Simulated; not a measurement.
**I(V) of Re(0001) / 5.5 Å vacuum / Tc(0001)**

Do two unlike metals across vacuum rectify? Test case: Re(0001) / 5.5 Å vacuum / Tc(0001).

Method: plane-wave DFT, PBEsol, PAW files; density and current solved under bias between two reservoirs (Landauer), atoms on ideal sites; PAW set dft+soft_1.

## Step 1: Starting point

The cell holds 23 atoms: 11 Re and 12 Tc. Its edges and angles: a = 2.761 Å, b = 2.761 Å, c = 65.617 Å, α = 90.0°, β = 90.0°, γ = 120.0°. It derives from Re and Tc. Regions: left lead, 11 atoms (11 Re); right lead, 12 atoms (12 Tc). Vacuum lies along c.

## Step 2: Under bias

The density is solved on a 8×8 mesh with one point along the slab's normal, since vacuum closes the cell; the transmission takes a finer 18×18 mesh, because tunnelling weighs small parts of the zone. The current is taken at 300 K, and the energy step of 0.036 eV resolves that Fermi function; the density is filled with the wider smearing of 0.1 eV, which the coarser mesh needs. The outer part of each lead acts as a reservoir. Both signs of the bias are run because the two electrodes differ.

Contents of input.yaml:

```yaml
crystal:
  lattice:
    - [2.7608, 0.0, 0.0]
    - [-1.3804, 2.3909229348, 0.0]
    - [0.0, 0.0, 65.6168908341]
  atoms:
    - { symbol: Re, position: [0.3333333333, 0.6666666667, 0.1066798489] }
    - { symbol: Re, position: [0.6666666667, 0.3333333333, 0.1406512848] }
    - { symbol: Re, position: [0.3333333333, 0.6666666667, 0.1746227207] }
    - { symbol: Re, position: [0.6666666667, 0.3333333333, 0.2085941566] }
    - { symbol: Re, position: [0.3333333333, 0.6666666667, 0.2425655925] }
    - { symbol: Re, position: [0.6666666667, 0.3333333333, 0.2765370283] }
    - { symbol: Re, position: [0.3333333333, 0.6666666667, 0.3105084642] }
    - { symbol: Re, position: [0.6666666667, 0.3333333333, 0.3444799001] }
    - { symbol: Re, position: [0.3333333333, 0.6666666667, 0.378451336] }
    - { symbol: Re, position: [0.6666666667, 0.3333333333, 0.4124227719] }
    - { symbol: Re, position: [0.3333333333, 0.6666666667, 0.4463942078] }
    - { symbol: Tc, position: [0.3333333333, 0.6666666667, 0.5302140891] }
    - { symbol: Tc, position: [0.6666666667, 0.3333333333, 0.5632237311] }
    - { symbol: Tc, position: [0.3333333333, 0.6666666667, 0.5962333731] }
    - { symbol: Tc, position: [0.6666666667, 0.3333333333, 0.6292430151] }
    - { symbol: Tc, position: [0.3333333333, 0.6666666667, 0.6622526571] }
    - { symbol: Tc, position: [0.6666666667, 0.3333333333, 0.6952622991] }
    - { symbol: Tc, position: [0.3333333333, 0.6666666667, 0.7282719411] }
    - { symbol: Tc, position: [0.6666666667, 0.3333333333, 0.7612815831] }
    - { symbol: Tc, position: [0.3333333333, 0.6666666667, 0.7942912251] }
    - { symbol: Tc, position: [0.6666666667, 0.3333333333, 0.8273008671] }
    - { symbol: Tc, position: [0.3333333333, 0.6666666667, 0.8603105091] }
    - { symbol: Tc, position: [0.6666666667, 0.3333333333, 0.8933201511] }
kpoints:
  mp_grid: { grid: [8, 8, 1] }
hamiltonian:
  xc: pbesol
  pseudopotentials: { kind: paw, paw: { Re: "soft_1/Re.paw" }, xc_functional: pbe }
scf:
  occupations: { method: fermi_dirac, width: 0.1 }
  max_iter: 80
output:
  current_voltage:
    leads: [[4, 6], [16, 18]]
    bias: [0.5, -0.5, 1.0, -1.0]
    kmesh: [18, 18]
    de: 0.036
    electrode_ends: [10, 11]
  write_potential: true
  write_density: true
  volumetric_format: npy
  elf: true
```

Started as:

```sh
$ dft run input.yaml --threads 4 --pin off --max-ram 15360MiB --backend cpu --events-out ev --progress --plain --runs-dir out
```

Numbers of over 12 decimals in the logs are rounded to 6 here.

The program printed:

```text
Engine: dft, aarch64-unknown-linux-gnu
Pseudopotentials: kind: paw
Pseudopotential: Re, paw, valence charge 15, recommended cutoff 420 eV (normal), soft_1/Re.paw
Pseudopotential: Tc, paw, valence charge 15, recommended cutoff 500 eV (normal), Tc.paw
Functional definition: PBEsol
  exchange = pbesol_x
  correlation = pbesol_c
Crystal: 23 atoms, lattice volume = 433.128 Å³
Basis set: ecut = 500 eV, 10655 PW (Γ)
Bands: 207, of which v1, the nominal top of the filled ones, is band 173 counted from 1 (172 counted from 0)
Symmetry: 6 space group operations
Space group: P3m1 (ITA 156), of the structure as read, at distance tolerance 7.6e-5 Å
k-points: 10 of 64 (time reversal used)
Non-local potential: Re, projectors of the file, l = 0: 3, l = 1: 2, l = 2: 2, l = 3: 1
Non-local potential: Tc, projectors of the file, l = 0: 3, l = 1: 3, l = 2: 2, l = 3: 2
PAW form: soft (Blöchl's): semilocal exchange-correlation on the pseudo side does not see the compensation charge
PAW frozen core: Re, regenerated for the run's functional, and the local potential with it (the file was generated under x = pbe(κ = 0.804, μ = 0.219515), c = pbe(β = 0.066725))
PAW frozen core: Tc, regenerated for the run's functional, and the local potential with it (the file was generated under x = pbe(κ = 0.804, μ = 0.219515), c = pbe(β = 0.066725))
PAW one-centre angular grid: Re, 590 points (default); XC on 64 Gauss nodes
PAW one-centre angular grid: Tc, 590 points (default); XC on 64 Gauss nodes
Initial wavefunctions: pseudopotential atomic-orbital guess
Functional: x = pbesol(κ = 0.804, μ = 0.123457), c = pbesol(β = 0.046)
SCF iter   1: F=—  HF=-182185.567769 eV  |F-HF|=—  |Δ(HF+E_count)|=         —  Δρ=8.10e-2  dr2=8.47e3  ethr=3.10e-3  ⟨swp⟩=7.0  Hψ=8099  notcnv=0
preconditioner: auto → LDOS  [metal: Δε(μ)=0.029 eV  Ē_g=5.090 eV  σ=0.100 eV  W_gap=0.07  n_scr=54 (ndim 8)  ℏωp=22.6 eV  f_vac=0.192  D(μ)=25.21/eV (n_scr^D=300)  β→1.0]
SCF iter   2: F=—  HF=-182172.001863 eV  |F-HF|=—  |Δ(HF+E_count)|=    1.36e1  Δρ=4.01e-2  dr2=3.59e2  ethr=3.10e-3  ⟨swp⟩=3.5  Hψ=4989  notcnv=0  defer=21
SCF iter   3: F=—  HF=-182169.713021 eV  |F-HF|=—  |Δ(HF+E_count)|=    2.29e0  Δρ=1.02e-2  dr2=1.26e1  ethr=3.10e-3  ⟨swp⟩=2.9  Hψ=4105  notcnv=0  defer=27
SCF iter   4: F=—  HF=-182169.514177 eV  |F-HF|=—  |Δ(HF+E_count)|=   1.99e-1  Δρ=2.42e-3  dr2=1.86e-1  ethr=3.10e-3  ⟨swp⟩=2.0  Hψ=2889  notcnv=0  defer=27
SCF iter   5: F=—  HF=-182169.487277 eV  |F-HF|=—  |Δ(HF+E_count)|=   2.69e-2  Δρ=9.76e-4  dr2=3.43e-2  ethr=5.41e-5  ⟨swp⟩=3.1  Hψ=4026  notcnv=0  defer=27
SCF iter   6: F=—  HF=-182169.486110 eV  |F-HF|=—  |Δ(HF+E_count)|=   1.17e-3  Δρ=3.20e-4  dr2=2.70e-3  ethr=9.94e-6  ⟨swp⟩=2.1  Hψ=2839  notcnv=0  defer=27
SCF iter   7: F=—  HF=-182169.486126 eV  |F-HF|=—  |Δ(HF+E_count)|=   1.60e-5  Δρ=1.35e-4  dr2=5.32e-4  ethr=7.83e-7  ⟨swp⟩=2.5  Hψ=2997  notcnv=0  defer=27
SCF iter   8: F=—  HF=-182169.486085 eV  |F-HF|=—  |Δ(HF+E_count)|=   4.08e-5  Δρ=3.74e-5  dr2=5.34e-5  ethr=1.54e-7  ⟨swp⟩=2.7  Hψ=3556  notcnv=0  defer=27
SCF iter   9: F=—  HF=-182169.486807 eV  |F-HF|=—  |Δ(HF+E_count)|=   7.22e-4  Δρ=1.58e-5  dr2=8.16e-6  ethr=1.55e-8  ⟨swp⟩=2.1  Hψ=2941  notcnv=0  defer=27
SCF iter  10: F=—  HF=-182169.486808 eV  |F-HF|=—  |Δ(HF+E_count)|=   6.99e-7  Δρ=5.06e-6  dr2=4.88e-7  ethr=2.37e-9  ⟨swp⟩=2.2  Hψ=2658  notcnv=0  defer=27
SCF iter  11: F=-182169.486808 eV  HF=-182169.486808 eV  |F-HF|=1.76e-8  |Δ(HF+E_count)|=   8.64e-8  Δρ=1.75e-6  dr2=3.59e-8  ethr=2.90e-11  ⟨swp⟩=8.4  Hψ=6232  notcnv=0
SCF 1 converged in 11 iterations: F = -182169.486808 eV  dr2 = 3.59e-8
  greatest PAW one-centre occupation: 0.999 electrons in one spin orbital (limit 2), on the Re atom at site 4 (counted from 0), in its partial waves of l = 0
bias +0 V, iteration  1: dr2 2.87e-1 eV, mean Fermi level 16.6756 eV
bias +0 V, iteration  2: dr2 1.92e-3 eV, mean Fermi level 16.6756 eV
bias +0 V, iteration  3: dr2 4.71e-4 eV, mean Fermi level 16.6767 eV
bias +0 V, iteration  4: dr2 3.07e-5 eV, mean Fermi level 16.6768 eV
bias +0 V, iteration  5: dr2 2.76e-6 eV, mean Fermi level 16.6770 eV
bias +0 V, iteration  6: dr2 8.08e-8 eV, mean Fermi level 16.6771 eV
bias +0.5 V, iteration  1: dr2 6.93e2 eV, mean Fermi level 16.7127 eV
bias +0.5 V, iteration  2: dr2 9.71e1 eV, mean Fermi level 16.6879 eV
bias +0.5 V, iteration  3: dr2 1.50e0 eV, mean Fermi level 16.6836 eV
bias +0.5 V, iteration  4: dr2 2.50e-2 eV, mean Fermi level 16.6831 eV
bias +0.5 V, iteration  5: dr2 7.51e-4 eV, mean Fermi level 16.6834 eV
bias +0.5 V, iteration  6: dr2 1.04e-4 eV, mean Fermi level 16.6833 eV
bias +0.5 V, iteration  7: dr2 4.49e-6 eV, mean Fermi level 16.6833 eV
bias +0.5 V, iteration  8: dr2 2.39e-7 eV, mean Fermi level 16.6832 eV
bias +0.5 V, iteration  9: dr2 4.93e-8 eV, mean Fermi level 16.6833 eV
bias -0.5 V, iteration  1: dr2 1.03e-2 eV, mean Fermi level 16.6713 eV
bias -0.5 V, iteration  2: dr2 4.07e-3 eV, mean Fermi level 16.6736 eV
bias -0.5 V, iteration  3: dr2 2.40e-4 eV, mean Fermi level 16.6741 eV
bias -0.5 V, iteration  4: dr2 6.20e-6 eV, mean Fermi level 16.6744 eV
bias -0.5 V, iteration  5: dr2 2.84e-6 eV, mean Fermi level 16.6745 eV
bias -0.5 V, iteration  6: dr2 4.18e-7 eV, mean Fermi level 16.6745 eV
bias -0.5 V, iteration  7: dr2 2.83e-8 eV, mean Fermi level 16.6745 eV
bias +1 V, iteration  1: dr2 7.04e-1 eV, mean Fermi level 16.6878 eV
bias +1 V, iteration  2: dr2 8.67e-2 eV, mean Fermi level 16.6926 eV
bias +1 V, iteration  3: dr2 4.39e-3 eV, mean Fermi level 16.6947 eV
bias +1 V, iteration  4: dr2 1.79e-4 eV, mean Fermi level 16.6954 eV
bias +1 V, iteration  5: dr2 5.57e-5 eV, mean Fermi level 16.6951 eV
bias +1 V, iteration  6: dr2 4.07e-6 eV, mean Fermi level 16.6952 eV
bias +1 V, iteration  7: dr2 1.50e-6 eV, mean Fermi level 16.6953 eV
bias +1 V, iteration  8: dr2 1.76e-7 eV, mean Fermi level 16.6953 eV
bias +1 V, iteration  9: dr2 1.50e-8 eV, mean Fermi level 16.6953 eV
bias -1 V, iteration  1: dr2 5.05e-1 eV, mean Fermi level 16.6643 eV
bias -1 V, iteration  2: dr2 3.81e-2 eV, mean Fermi level 16.6673 eV
bias -1 V, iteration  3: dr2 7.84e-3 eV, mean Fermi level 16.6688 eV
bias -1 V, iteration  4: dr2 4.34e-4 eV, mean Fermi level 16.6693 eV
bias -1 V, iteration  5: dr2 1.28e-4 eV, mean Fermi level 16.6690 eV
bias -1 V, iteration  6: dr2 3.85e-6 eV, mean Fermi level 16.6691 eV
bias -1 V, iteration  7: dr2 4.61e-6 eV, mean Fermi level 16.6692 eV
bias -1 V, iteration  8: dr2 1.72e-7 eV, mean Fermi level 16.6692 eV
bias -1 V, iteration  9: dr2 2.77e-8 eV, mean Fermi level 16.6692 eV
transmission: 174 of 1739 steps passed
transmission: 348 of 1739 steps passed
[...]
transmission: 1739 of 1739 steps passed
WARN: The output density's exchange-correlation potential varies sharply where the density is thin. Do not read a vacuum level from v_tot or v_xc, or from such a field of the output density. On a cell that repeats whose density bears no net charge and no dipole along the vacuum's axis use v_es (v_loc + v_h of the components); under efield.dipole_correction with no amplitude use v_es + v_field, which holds any externa [...]
SCF converged after 11 iterations
Free energy (F): -182169.486808 eV
Harris-Foulkes:  -182169.486808 eV  (|F-HF|=1.76e-8)
Internal energy: -182168.735161 eV  (E = F + TS)
E sigma→0 (E₀):  -182169.110985 eV
Entropy (-TS):   -0.751647 eV (-32.680 meV/atom)
Fermi energy:    16.668899 eV
--- Per-component energies (eV) ---
  E_band       = -3591.382183
  E_kinetic    = 13214.013437
  E_local      = -490871.199637  (includes V_loc(G=0)·N_el)
  E_nonlocal   = 4372.655749
  E_hartree    = 239775.628505
  E_xc         = -6740.988206
  E_vxc        = -6705.065184  (∫ρ·V_xc dr)
  E_paw        = -132971.105207  (= ΣΔE_a)
  E_vpaw       = -3153.046442  (= ΣTr[D̂ρ^β])
  E_aug_tail   = 0.000019  (compensation charges beyond the density's cutoff)
  E_ewald      = 191046.971451
  E_core_change = 5.288727  (= ΣΔE_core)
  E_smearing   = -0.751647  (= −TS)
  E_closure    = 0.000000  (closes the sum)
  Σ components = -182169.486808   (vs F -182169.486808, Δ=0.00e0)
--- Band table (eV; the first three rows and the last of 10) ---
  k-point 0: bands = [... 169 lower, 15.6965, 15.6965, 15.7188, 15.7370, 15.7370, 15.8130, 15.8130, 15.8736, ... 30 higher]
  k-point 1: bands = [... 169 lower, 15.7894, 15.8380, 15.8817, 15.8858, 15.9274, 15.9303, 16.0079, 16.0679, ... 30 higher]
  k-point 2: bands = [... 169 lower, 16.1733, 16.2276, 16.2719, 16.3678, 16.5505, 16.6260, 16.8472, 16.8562, ... 30 higher]
  k-point 9: bands = [... 169 lower, 16.5661, 16.6188, 16.6573, 16.8215, 16.8434, 17.1944, 17.2005, 17.7217, ... 30 higher]
--- Current–voltage curve ---
  leads      : [4, 6] from 7.00 to 29.29 and [16, 18] from 34.79 to 58.62 Å, reservoirs outside 21.19 and 43.45
  electrodes : end at 29.29 and 34.79 Å
  density    : 311 bands, filled at a thermal energy of 1.000e-1 eV; current at 300 K
  bias (V)   current (A)   every other point   every other energy   edges, levels   drop (V)   electrons moved   misfit (meV)   iterations
        +0      0.0000e0            0.0000e0             0.0000e0        0.0000e0     +0.000            0.00e0          102.7   6
      +0.5     1.5972e-6           1.1193e-6            1.5867e-6       2.5762e-9     +0.477           5.27e-3          106.6   9
      -0.5    -1.5240e-6          -1.2363e-6           -1.5098e-6       4.5646e-8     -0.474          -4.55e-3           95.1   7
        +1     4.0685e-6           2.6562e-6            4.0671e-6       1.8953e-8     +0.957           1.06e-2          111.8   9
        -1    -2.7665e-6          -2.6526e-6           -2.7510e-6       3.9459e-8     -0.963          -1.22e-2           99.2   9
  At 0 V the conductance is 3.3044e-6 S, 5.0060e13 S/m².
```

Elapsed: 25 min, on 4 threads of Arm Neoverse V1, shared host; peak memory 4.4 GiB.

This step gave:

```
free energy                               : -182169.4868 eV
energy at zero smearing                   : -182169.1110 eV
Fermi energy                              : 16.67 eV
conductance at 0 V                        : 5.01e13 S/m²
conductance at 0 V per cell               : 0.04265 G₀
current at 0.5 V                          : 1.60e-6 A
voltage drop at 0.5 V                     : 0.4773 V
current at -0.5 V                         : -1.52e-6 A
voltage drop at -0.5 V                    : -0.4738 V
current at 1 V                            : 4.07e-6 A
voltage drop at 1 V                       : 0.9565 V
current at -1 V                           : -2.77e-6 A
voltage drop at -1 V                      : -0.9633 V
cell area                                 : 6.601 Å²
I/V at the lowest positive bias, per cell : 0.04123 G₀
```

Cell area 6.601 Å². Table of current through one cell, I by bias:

| bias (V) | current through one cell, I (μA) |
| --- | --- |
| -1.000 | -2.77 |
| -0.500 | -1.52 |
| 0.000 | 0 |
| 0.500 | 1.60 |
| 1.000 | 4.07 |

Curves for up to five of the biases; the window between the two Fermi levels is ±V/2. Transmission per spin, zone mean against energy, zero at the mean Fermi level; read off at these points:

| energy (eV) | 0 V | 0.5 V | -0.5 V | 1 V | -1 V |
| --- | --- | --- | --- | --- | --- |
| -0.792 | - | - | - | 0.0533 | 0.0605 |
| -0.720 | - | - | - | 0.0556 | 0.0265 |
| -0.648 | - | - | - | 0.0270 | 0.0204 |
| -0.540 | - | 0.0636 | 0.0390 | 0.0494 | 0.0361 |
| -0.468 | - | 0.0591 | 0.0308 | 0.0309 | 0.0354 |
| -0.396 | - | 0.0362 | 0.0328 | 0.0414 | 0.0292 |
| -0.324 | - | 0.0635 | 0.0520 | 0.0539 | 0.0276 |
| -0.252 | 0.0650 | 0.0851 | 0.0211 | 0.0554 | 0.0352 |
| -0.144 | 0.0709 | 0.0696 | 0.0365 | 0.0597 | 0.0451 |
| -0.072 | 0.0436 | 0.0502 | 0.0510 | 0.0642 | 0.0395 |
| 0.000 | 0.0523 | 0.0244 | 0.0521 | 0.0760 | 0.0414 |
| 0.072 | 0.0402 | 0.0222 | 0.0370 | 0.0584 | 0.0377 |
| 0.108 | 0.0443 | 0.0231 | 0.0407 | 0.0573 | 0.0387 |
| 0.144 | 0.0308 | 0.0247 | 0.0428 | 0.0525 | 0.0363 |
| 0.180 | 0.0559 | 0.0423 | 0.0532 | 0.0487 | 0.0390 |
| 0.252 | 0.0515 | 0.0281 | 0.0321 | 0.0408 | 0.0459 |
| 0.324 | - | 0.0367 | 0.0354 | 0.0497 | 0.0149 |
| 0.396 | - | 0.0372 | 0.0379 | 0.0387 | 0.0371 |
| 0.468 | - | 0.0487 | 0.0210 | 0.0197 | 0.0273 |
| 0.540 | - | 0.0578 | 0.0388 | 0.0270 | 0.0264 |
| 0.648 | - | - | - | 0.0442 | 0.0199 |
| 0.720 | - | - | - | 0.0503 | 0.0233 |
| 0.792 | - | - | - | 0.0448 | 0.0327 |

The open channels of the leads at 0 V, zone mean by energy, zero at the Fermi level:

| energy (eV) | channels left | channels right |
| --- | --- | --- |
| -0.288 | 1.35 | 1.5 |
| -0.252 | 1.33 | 1.44 |
| -0.216 | 1.49 | 1.46 |
| -0.180 | 1.43 | 1.51 |
| -0.144 | 1.41 | 1.48 |
| -0.108 | 1.30 | 1.46 |
| -0.072 | 1.32 | 1.51 |
| -0.036 | 1.28 | 1.44 |
| 0.000 | 1.33 | 1.48 |
| 0.036 | 1.33 | 1.49 |
| 0.072 | 1.31 | 1.43 |
| 0.108 | 1.30 | 1.51 |
| 0.144 | 1.30 | 1.51 |
| 0.180 | 1.33 | 1.43 |
| 0.216 | 1.38 | 1.40 |
| 0.252 | 1.34 | 1.30 |
| 0.288 | 1.38 | 1.30 |

The Hartree potential energy less that at 0 V, planar mean by z:

| z (Å) | 0.5 V (eV) | -0.5 V (eV) | 1 V (eV) | -1 V (eV) |
| --- | --- | --- | --- | --- |
| 0.0 | 0.0049 | -0.00329 | 0.0142 | -0.0076 |
| 2.5 | 0.126 | -0.125 | 0.259 | -0.251 |
| 5.0 | 0.239 | -0.235 | 0.484 | -0.475 |
| 7.5 | 0.256 | -0.252 | 0.518 | -0.507 |
| 10.0 | 0.256 | -0.253 | 0.518 | -0.508 |
| 12.5 | 0.255 | -0.252 | 0.516 | -0.507 |
| 15.0 | 0.254 | -0.250 | 0.513 | -0.504 |
| 17.5 | 0.249 | -0.245 | 0.504 | -0.497 |
| 20.0 | 0.248 | -0.247 | 0.502 | -0.498 |
| 22.5 | 0.241 | -0.238 | 0.480 | -0.496 |
| 25.0 | 0.242 | -0.241 | 0.484 | -0.492 |
| 27.5 | 0.236 | -0.227 | 0.474 | -0.487 |
| 30.0 | 0.237 | -0.231 | 0.462 | -0.486 |
| 32.5 | -0.0817 | -0.00370 | -0.207 | 0.0959 |
| 35.0 | -0.213 | 0.231 | -0.461 | 0.469 |
| 37.5 | -0.224 | 0.221 | -0.457 | 0.459 |
| 40.0 | -0.230 | 0.231 | -0.459 | 0.467 |
| 42.5 | -0.232 | 0.229 | -0.459 | 0.465 |
| 45.0 | -0.235 | 0.236 | -0.465 | 0.474 |
| 47.5 | -0.239 | 0.242 | -0.474 | 0.484 |
| 50.0 | -0.242 | 0.246 | -0.479 | 0.489 |
| 52.5 | -0.243 | 0.247 | -0.480 | 0.491 |
| 55.0 | -0.243 | 0.247 | -0.480 | 0.492 |
| 57.5 | -0.244 | 0.247 | -0.481 | 0.492 |
| 60.0 | -0.242 | 0.247 | -0.481 | 0.491 |
| 62.5 | -0.145 | 0.149 | -0.289 | 0.297 |
| 65.0 | -0.0250 | 0.0269 | -0.0461 | 0.0527 |

Valence density in the ca plane at fractional y = 0.667, with atoms of Re and Tc within 0.2 Å of it. It is the smooth field of the valence electrons, not physical close to the nuclei.

Ten even steps from '0' (0.0 e/Å³) to '9' (7.2 e/Å³), each cell a mean:
```
00000001211000000000000000000000000121000000
00000001221000000000000000000000000121000000
01110000110001111000000000000111000110000111
13652000000002553000000000002563100000002563
27984100000015996100000000005997200000015997
27984100000015996100000000005997200000015997
14652000000013663000000000002674100000002674
01210000110001221000000000000121000010000121
```
Columns run along c (16.0 Å, from fractional 0.37 to 0.61 of the cell), rows up along a (2.8 Å). Atoms in or near the plane, at fractional coordinates: Re at (0.38, 0.33), Re at (0.45, 0.33), Tc at (0.53, 0.33), Tc at (0.60, 0.33).

ELF in the ca plane at fractional y = 0.667, with atoms of Re and Tc within 0.2 Å of it. It is the smooth field of the valence electrons, not physical close to the nuclei.

Values, 5 rows by 16 columns, each cell a mean:
```
0.35 0.35 0.29 0.37 0.32 0.34 0.39 0.15 0.04 0.25 0.31 0.28 0.30 0.38 0.29 0.28
0.34 0.33 0.31 0.31 0.33 0.38 0.27 0.12 0.03 0.17 0.34 0.33 0.29 0.32 0.29 0.37
0.54 0.55 0.36 0.32 0.42 0.66 0.29 0.06 0.02 0.09 0.58 0.56 0.32 0.31 0.44 0.64
0.56 0.56 0.38 0.36 0.44 0.64 0.32 0.06 0.02 0.09 0.58 0.55 0.34 0.34 0.47 0.58
0.39 0.39 0.32 0.28 0.35 0.49 0.24 0.10 0.03 0.13 0.42 0.41 0.29 0.28 0.33 0.50
```
Columns run along c (16.0 Å, from fractional 0.37 to 0.61 of the cell), rows up along a (2.8 Å). Atoms in or near the plane, at fractional coordinates: Re at (0.38, 0.33), Re at (0.45, 0.33), Tc at (0.53, 0.33), Tc at (0.60, 0.33).

Electrostatic potential energy in the ca plane at fractional y = 0.667, with atoms of Re and Tc within 0.2 Å of it. With pseudopotentials it is smooth inside the atoms' cores, unlike the true potential.

Ten even steps from '0' (-92 eV) to '9' (22 eV), each cell a mean:
```
99999997668999999999999999999999998778999999
99999997668999999999999999999999998778999999
98778998778998778999999999998778999888998778
85446899999986446899999999997325899999986325
63225899999974224799999999984001799999983001
63225899999974224799999999984001799999983001
75446899999986445899999999986224899999986225
97678998888998768999999999998778999888998778
```
Columns run along c (16.0 Å, from fractional 0.37 to 0.61 of the cell; values clipped at the 3rd and 97th percentile), rows up along a (2.8 Å). Atoms in or near the plane, at fractional coordinates: Re at (0.38, 0.33), Re at (0.45, 0.33), Tc at (0.53, 0.33), Tc at (0.60, 0.33).

The biased cycles converged, and the potential of a lead differs from one period to the next by at most 112 meV, more than the few hundredths of an eV wanted.

By hand: at 1 V the transmission averages 0.0527 per spin between −V/2 and V/2, so I ≈ G0 T V = 7.748×10⁻⁵ S × 0.0527 × 1 V = 4.1e-6 A, against 4.1e-6 A from the program's sum.

## Step 3: Differences of the sweep

This step: plane-wave DFT, PBEsol, PAW files; density and current solved under bias between two reservoirs (Landauer), differences of the sweep; PAW set dft+soft_1.

The dI/dV by differences by bias:

| bias (V) | dI/dV by differences (G0 a cell) |
| --- | --- |
| -0.750 | 0.0321 |
| -0.250 | 0.0393 |
| 0.250 | 0.0412 |
| 0.750 | 0.0638 |

Rectification, by row:

| \|V\| (V) | I(+V) / \|I(-V)\| |
| --- | --- |
| 0.5 | 1.048 |
| 1 | 1.471 |

(Continued in part 2 of 2.)

[Logs are printed without paths, hosts, clocks, repeated set-up lines and the standing remarks that a program may print on its own settings, such as how far it seeks lower states.]

[Hosts, paths, dates, database ids (printed as entryN), source tags and the programs' standing remarks are cut or masked in the printed files.]
